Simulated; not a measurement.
## AlP (model cell, started as NiAs type): phonons and vibrational spectra

How does AlP (model cell, started as NiAs type) vibrate, and is this structure a minimum?

Method: DFT PBE, scalar-relativistic, plane waves, PAW.

Most raw output is cut from this account.

The structure was built from a prototype and need not be the compound's stable phase.

## Step 1: The structure

The structure is hexagonal, space group P6_3/mmc (No. 194). Conventional cell: a = 3.409 Å, b = 3.409 Å, c = 5.454 Å, α = 90.00°, β = 90.00°, γ = 120.00°. Nearest to Al lie 6 P at 2.39 Å. Nearest to P lie 6 Al at 2.39 Å. Farther neighbours are not listed.

## Step 2: Coarse relaxation

The start is far from rest, so a relaxation with loose tolerances brings it close first.

The input, input.yaml:

```yaml
crystal:
  lattice:
    - [3.40889, 0.0, 0.0]
    - [-1.70445, 2.95219, 0.0]
    - [0.0, 0.0, 5.45423]
  atoms:
    - { symbol: Al, position: [0.0, 0.0, 0.0] }
    - { symbol: Al, position: [0.0, 0.0, 0.5] }
    - { symbol: P, position: [0.333333, 0.666667, 0.25] }
    - { symbol: P, position: [0.666667, 0.333333, 0.75] }
kpoints:
  mp_grid: { grid: [6, 6, 4] }
hamiltonian:
  xc: pbe
scf:
  occupations: { method: gaussian, width: 0.1 }
output:
  forces: true
  stress: true
  eigenvalues: true
relax:
  adjacent_minimum: "off"
  f_tol: 0.05
  max_steps: 80
  cell: { stress_tol: 0.5 }
```

Started as:

```console
dft run input.yaml --threads 4 --pin off --max-ram 7168MiB --backend cpu --events-out ev --progress --plain --runs-dir out
```

Wall time 0.93 s (4 threads of AMD EPYC 9R45, shared host); peak memory 0.4 GiB.

Step by step:

```csv
step,energy less that of the first step (eV),largest force component (eV/Å),pressure (GPa),volume (Å³)
1,0.0000,0.0000,25.13,54.89
2,-0.5957,0.0000,7.28,61.11
3,-0.6729,0.0000,1.32,64.10
4,-0.6777,0.0000,-0.04,64.92
5*,-0.6851,0.0000,0.13,64.92
```

Relaxation steps marked * repeat the geometry before them on a plane-wave basis chosen anew for their cell, so energy and pressure can jump there.

The run keeps the 24 symmetry operations that it works with, so distortions that break them were not tested.

```csv
"conventional cell, symmetrised",before,after,change
a (Å),3.409,3.616,+6.1 %
b (Å),3.409,3.616,+6.1 %
c (Å),5.454,5.734,+5.1 %
volume (Å³/atom),13.72,16.23,+18.3 %
```

The relaxed structure:

```xyz
4
Lattice="3.6159 0.0000 0.0000 -1.8079 3.1314 0.0000 0.0000 0.0000 5.7339" Properties=species:S:1:pos:R:3 pbc="T T T"
Al    0.0000    0.0000    0.0000
Al    0.0000    0.0000    2.8670
P     0.0000    2.0876    1.4335
P     1.8079    1.0438    4.3005
```

Numbers from this step:

* pressure: 0.1290 GPa
* volume per atom: 16.23 Å³
* gap on the k-mesh: 0 eV

In this step the volume went from 13.72 to 16.23 Å³/atom.

## Step 3: Relaxation

Harmonic phonons are second derivatives at a point where the forces vanish, and they are wanted at zero stress, so atoms and cell are relaxed first.

input.yaml, the sections that differ from step 2:

```yaml
crystal:
  lattice:
    - [3.6158672163, 3.062e-06, 0.0]
    - [-1.80793626, 3.131431335, 0.0]
    - [0.0, 0.0, 5.7339454914]
  atoms:
    - { symbol: Al, position: [0.0, 0.0, 0.0] }
    - { symbol: Al, position: [0.0, 0.0, 0.5] }
    - { symbol: P, position: [0.3333333333, 0.6666666667, 0.25] }
    - { symbol: P, position: [0.6666666667, 0.3333333333, 0.75] }
kpoints:
  mp_grid: { grid: [12, 12, 6] }
relax:
  adjacent_minimum: "off"
  f_tol: 0.005
  max_steps: 80
  cell: { stress_tol: 0.05 }
# hamiltonian, scf, output: as in step 2
```

Wall time 2.2 s (4 threads); peak memory 0.45 GiB.

Relaxation path:

```csv
step,energy less that of the first step (eV),largest force component (eV/Å),pressure (GPa),volume (Å³)
1,0.0000,0.0000,0.14,64.92
2,-0.0029,0.0000,-0.01,64.96
3,-0.0032,0.0000,0.00,64.97
4,-0.0032,0.0000,0.00,64.97
5*,-0.0033,0.0000,0.00,64.97
```

Relaxation steps marked * repeat the geometry before them on a plane-wave basis chosen anew for their cell, so energy and pressure can jump there.

Forces are held to the 24 operations that the run works with; a distortion that breaks them can't arise in this run.

```csv
"conventional cell, symmetrised",before,after,change
a (Å),3.616,3.600,-0.4 %
b (Å),3.616,3.600,-0.4 %
c (Å),5.734,5.787,+0.9 %
volume (Å³/atom),16.23,16.24,+0.1 %
```

The relaxed structure:

```cif
data_structure
_symmetry_space_group_name_H-M 'P 1'
_symmetry_Int_Tables_number 1
_cell_length_a 3.6003
_cell_length_b 3.6003
_cell_length_c 5.7875
_cell_angle_alpha 90.000
_cell_angle_beta 90.000
_cell_angle_gamma 120.000
_cell_volume 64.97
loop_
_atom_site_label
_atom_site_type_symbol
_atom_site_fract_x
_atom_site_fract_y
_atom_site_fract_z
_atom_site_occupancy
Al1 Al 0.00000 0.00000 0.00000 1
Al2 Al 0.00000 0.00000 0.50000 1
P3 P 0.33333 0.66667 0.25000 1
P4 P 0.66667 0.33333 0.75000 1
```

Numbers from this step:

| Quantity | Value |
| --- | --- |
| pressure | 9.68e-4 GPa |
| volume per atom | 16.24 Å³ |

In this step the volume went from 16.23 to 16.24 Å³/atom.

## Step 4: Relaxing to small forces for the phonons

Phonons need a cell at rest on their own settings, so the relaxation is repeated with tight tolerances on forces and stress, using the mesh and the filling of the phonon run that follows.

The input, input.yaml:

```yaml
crystal:
  lattice:
    - [3.6002793382, 3.0488e-06, 0.0]
    - [-1.8001423095, 3.1179318432, 0.0]
    - [0.0, 0.0, 5.7874650696]
  atoms:
    - { symbol: Al, position: [0.0, 0.0, 0.0] }
    - { symbol: Al, position: [0.0, 0.0, 0.5] }
    - { symbol: P, position: [0.3333333333, 0.6666666667, 0.25] }
    - { symbol: P, position: [0.6666666667, 0.3333333333, 0.75] }
kpoints:
  mp_grid: { grid: [12, 12, 6] }
hamiltonian:
  xc: pbe
scf:
  occupations: { method: methfessel_paxton, width: 0.15 }
output:
  forces: true
  stress: true
  eigenvalues: true
relax:
  adjacent_minimum: "off"
  f_tol: 0.001
  max_steps: 60
  cell: { stress_tol: 0.01 }
```

It took 1.7 s on 4 threads; peak memory 0.46 GiB; 5.7 s of CPU time.

Little changed from the start: no atom moved by 0.005 Å and no cell edge by 0.1 %.

This step gave:

* pressure: -4.14e-4 GPa

The forces vanish by symmetry and the pressure is 0.000 GPa, within the tolerances set. The cell now holds 16.24 Å³/atom.

## Step 5: Zone-centre response

The zone centre comes first: it holds the modes that light can see, as far as symmetry allows. No field response is asked, since the mesh shows no gap.

input.yaml, the sections that differ from step 4:

```yaml
crystal:
  lattice:
    - [3.5994988713, 3.0482e-06, 0.0]
    - [-1.7997520754, 3.1172559393, 0.0]
    - [0.0, 0.0, 5.78976816]
  atoms:
    - { symbol: Al, position: [0.0, 0.0, 0.0] }
    - { symbol: Al, position: [0.0, 0.0, 0.5] }
    - { symbol: P, position: [0.3333333333, 0.6666666667, 0.25] }
    - { symbol: P, position: [0.6666666667, 0.3333333333, 0.75] }
output:
  eigenvalues: true
phonons:
  method: dfpt
# kpoints, hamiltonian, scf: as in step 4
# relax: removed
```

Wall time 8.1 s (4 threads); peak memory 0.99 GiB; 30 s of CPU time.

Numbers from this step:

| Property | Result |
| --- | --- |
| sum-rule residual before enforcement | 7.02e-5 eV/Å² |
| point group | 6/mmm |
| highest optical mode at the zone centre (no LO-TO term) | 421.1 cm⁻¹ |
| lowest optical zone-centre mode | 177.6 cm⁻¹ |

Patterns of degenerate modes are one choice out of their space. Modes at Γ, with each element's share of the kinetic energy:

```csv
mode,frequency (cm⁻¹),symmetry,Al %,P %
1,0.0,acoustic,47,53
2,0.0,acoustic,47,53
3,0.0,acoustic,47,53
4,177.6,E2u,100,0
5,177.6,E2u,100,0
6,220.1,A2u,53,47
7,257.1,E2g,0,100
8,257.1,E2g,0,100
9,308.9,B1g,0,100
10,310.8,E1u,53,47
11,310.8,E1u,53,47
12,421.1,B2u,100,0
```

Displacements in mode 4 (177.6 cm⁻¹), the largest set to 1:
```
Al1 -0.21 -1.00  0.00
Al2  0.21  1.00  0.00
P3   0.00  0.00  0.00
P4   0.00  0.00  0.00
```

Displacements in mode 8 (257.1 cm⁻¹), the largest set to 1:
```
Al1  0.00  0.00  0.00
Al2  0.00  0.00  0.00
P3   0.14  1.00  0.00
P4  -0.14 -1.00  0.00
```

Before it was imposed, the acoustic sum rule was missed by 7.0e-5 eV/Å². Small misses are needed for a sound result but don't prove that mesh and cutoff are converged. The lowest optical mode is real, 178 cm⁻¹.

## Step 6: Phonons on a q mesh

Stability and thermal properties need the whole zone. Linear response on a 3×3×2 q mesh gives force constants as far as a supercell of that size would.

Edit input.yaml of step 5 so:

```diff
@@ -20 +20,9 @@
   method: dfpt
+  qmesh: [3, 3, 2]
+  temperatures: { t_max: 1000, t_step: 50 }
+  qpath:
+    path:
+      - [[0.0, 0.0, 0.0], [0.5, 0.0, 0.0], [0.33333333, 0.33333333, 0.0], [0.0, 0.0, 0.0], [0.0, 0.0, 0.5], [0.5, 0.0, 0.5], [0.33333333, 0.33333333, 0.5], [0.0, 0.0, 0.5]]
+      - [[0.5, 0.0, 0.5], [0.5, 0.0, 0.0]]
+      - [[0.33333333, 0.33333333, 0.5], [0.33333333, 0.33333333, 0.0]]
+    npoints: 10
```

Elapsed: 90 s, on 4 threads; peak memory 1.8 GiB.

This step gave:

- sum-rule residual before enforcement: 6.97e-5 eV/Å²
- lowest frequency on the path: 0 cm⁻¹
- highest frequency on the path or at a solved wavevector: 421.1 cm⁻¹
- mean frequency: 243.4 cm⁻¹
- Debye temperature (second moment): 477 K
- logarithmic mean frequency: 227.8 cm⁻¹
- lowest mode on the q mesh (acoustic modes at Γ apart): 98.27 cm⁻¹
- zero-point energy per atom: 45.27 meV
- heat capacity at 300 K: 22.09 J/(mol atoms K)
- vibrational entropy at 300 K: 24.24 J/(mol atoms K)

Frequencies (cm⁻¹) solved at each irreducible wavevector; negative means imaginary. Frequencies by wavevector, by row:

```csv
q in reciprocal lattice units,star,mode 1,mode 2,mode 3,mode 4,mode 10,mode 11,mode 12
0 0 0,1,0,0,0,177.6,310.8,310.8,421.1
0 0 -0.5,1,103.5,103.5,103.5,103.5,306.6,341.5,341.5
0 0.3333 0,6,98.3,110.2,174.1,206.1,332.1,359.7,384.4
0 0.3333 -0.5,6,149.8,149.8,159.3,159.3,299.7,341.4,341.4
0.3333 0.3333 0,2,162,175,179.9,179.9,324.4,324.4,347.4
0.3333 0.3333 -0.5,2,134.3,134.3,202.1,202.1,325,357,357
```

Interpolated from a 3×3×2 q mesh. The phonon branches at the labelled points (cm⁻¹):

```csv
point,branch 1,branch 2,branch 3,branch 4,branch 9,branch 10,branch 11,branch 12
Γ,0,0,0,178,309,311,311,421
halfway,88,94,170,180,316,326,356,389
M,98,120,184,214,304,335,337,388
halfway,139,152,181,184,296,326,337,370
K,162,175,180,180,316,324,324,347
halfway,109,115,167,192,313,327,357,382
Γ,0,0,0,178,309,311,311,421
halfway,57,57,116,148,287,312,312,400
A,104,104,104,104,307,307,342,342
halfway,136,136,147,147,302,302,332,332
L,163,163,184,184,299,299,354,354
halfway,145,145,199,199,319,319,354,354
H,134,134,202,202,325,325,357,357
halfway,129,129,165,165,322,322,328,328
A,104,104,104,104,307,307,342,342
jump to L,163,163,184,184,299,299,354,354
halfway,124,159,190,192,307,328,348,374
M,98,120,184,214,304,335,337,388
jump to H,134,134,202,202,325,325,357,357
halfway,154,154,179,191,319,339,344,344
K,162,175,180,180,316,324,324,347
```

The phonon density of states has structure finer than the step of the table below, so its rows give means over 20 cm⁻¹, whole bins alone (the curve runs from 2.5 to 422 cm⁻¹). Peaks (cm⁻¹: height): 132.5: 0.0446, 197.5: 0.0554, 217.5: 0.0615, 277.5: 0.0650, 322.5: 0.0656, 352.5: 0.0746.

Tetrahedra on a 21×21×12 mesh, mean over bins of 5 cm-1. Interpolated from a 3×3×2 q mesh. Table of phonon density of states by wavenumber; means over each step:

```csv
wavenumber (cm⁻¹),phonon density of states (1/cm⁻¹/cell)
20,2.3e-4
40,0.00109
60,0.00279
80,0.00603
100,0.0149
120,0.0321
140,0.0371
160,0.0374
180,0.0490
200,0.0439
220,0.0495
240,0.0318
260,0.0373
280,0.0500
300,0.0432
320,0.0571
340,0.0487
360,0.0385
380,0.0154
400,0.00326
```

The partial phonon density of states has structure finer than the step of the table below, so its rows give means over 20 cm⁻¹, whole bins alone (the curve runs from -10 to 444 cm⁻¹). Peaks (cm⁻¹: height): Al 132.7: 0.0257, 169.8: 0.0336, 195.5: 0.0356, 218.3: 0.0258, 275.4: 0.0348, 323.9: 0.0215, 355.3: 0.0208; P 218.3: 0.0355, 323.9: 0.0426, 352.5: 0.0454.

Phonopy on the run's constants, 19x19x9 mesh, Gaussian sigma 3.2 cm-1. Interpolated from a 3×3×2 q mesh. The partial phonon density of states by wavenumber; means over each step; values in 1/cm⁻¹/cell:

```csv
wavenumber (cm⁻¹),Al,P
0,2.0e-5,2.8e-5
20,1.2e-4,1.3e-4
40,5.2e-4,5.7e-4
60,0.00140,0.00148
80,0.00304,0.00295
100,0.00849,0.00654
120,0.0196,0.0124
140,0.0223,0.0143
160,0.0240,0.0138
180,0.0307,0.0179
200,0.0266,0.0178
220,0.0214,0.0280
240,0.0147,0.0167
260,0.0192,0.0186
280,0.0267,0.0229
300,0.0158,0.0269
320,0.0202,0.0377
340,0.0162,0.0322
360,0.0150,0.0236
380,0.0104,0.00523
400,0.00296,3.9e-4
420,6.3e-4,1.7e-5
```

Harmonic thermodynamic functions per atom, from the density of states. Interpolated from a 3×3×2 q mesh. Thermodynamic functions, by row:

```csv
T (K),F_vib (meV/atom),S (J/mol-atom/K),C_V (J/mol-atom/K)
0,45.27,0,0
50,45.16,0.94,2.828
100,43.65,5.289,10.57
200,32.6,15.81,19.2
300,11.65,24.24,22.09
400,-16.99,30.78,23.27
500,-51.71,36.04,23.85
600,-91.39,40.42,24.18
700,-135.3,44.16,24.38
800,-182.8,47.43,24.51
900,-233.4,50.32,24.6
1000,-287,52.91,24.66
```

Harmonic mean-square displacement, third of the trace. Interpolated from a 3×3×2 q mesh. Mean square displacements, by row:

```csv
T (K),Al1 U_eq (Å²),Al2 U_eq (Å²),P3 U_eq (Å²),P4 U_eq (Å²)
0,0.00314,0.00314,0.00246,0.00246
100,0.00396,0.00396,0.00305,0.00305
300,0.00856,0.00856,0.00633,0.00633
600,0.01639,0.01639,0.01204,0.01204
```

Symmetry leaves 6 wavevectors to solve. The lowest mode among them, the acoustic zeros apart, lies at q = (0, 0.333, 0) and is real, 98.3 cm⁻¹.

## Step 7: Results

| Item | Value |
| --- | --- |
| space group after relaxation (within 0.01 Å) | P6_3/mmc |
| volume per atom | 16.2 Å³ |
| electronic character | no gap on this mesh |
| highest optical mode at the zone centre (no LO-TO term) | 421 cm⁻¹ |
| lowest optical zone-centre mode | 178 cm⁻¹ |
| lowest mode on the q mesh (acoustic modes at Γ apart) | 98.3 cm⁻¹ |
| highest frequency on the path or at a solved wavevector | 421 cm⁻¹ |
| zero-point energy per atom | 45.3 meV |
| heat capacity at 300 K | 22.1 J/(mol atoms K) |
| vibrational entropy at 300 K | 24.2 J/(mol atoms K) |
| Debye temperature (second moment) | 477 K |
| imaginary modes on the 3×3×2 q mesh | none |

The structure is a minimum as far as tested: no mode is imaginary at the 6 irreducible wavevectors of the 3×3×2 mesh, and the softest away from the acoustic zeros lies at 98 cm⁻¹. The optical modes at Γ span 178 to 421 cm⁻¹. The highest mode in this list at Γ, 421.1 cm⁻¹, is mostly motion of Al (100 % of the kinetic energy). With no gap, or one that is small against the smearing, the frequencies hang on the k mesh and the smearing, most of all near Kohn anomalies. The starting cell was built on a prototype and not taken from a measurement, so the phase need not exist. These are harmonic frequencies at zero temperature: anharmonic shifts, linewidths and thermal expansion are left out.

[Logs are printed without paths, hosts, clocks, repeated set-up lines and the standing remarks that a program may print on its own settings, such as how far it seeks lower states.]

[Hosts, paths, dates, database ids (printed as entryN), source tags and the programs' standing remarks are cut or masked in the printed files.]
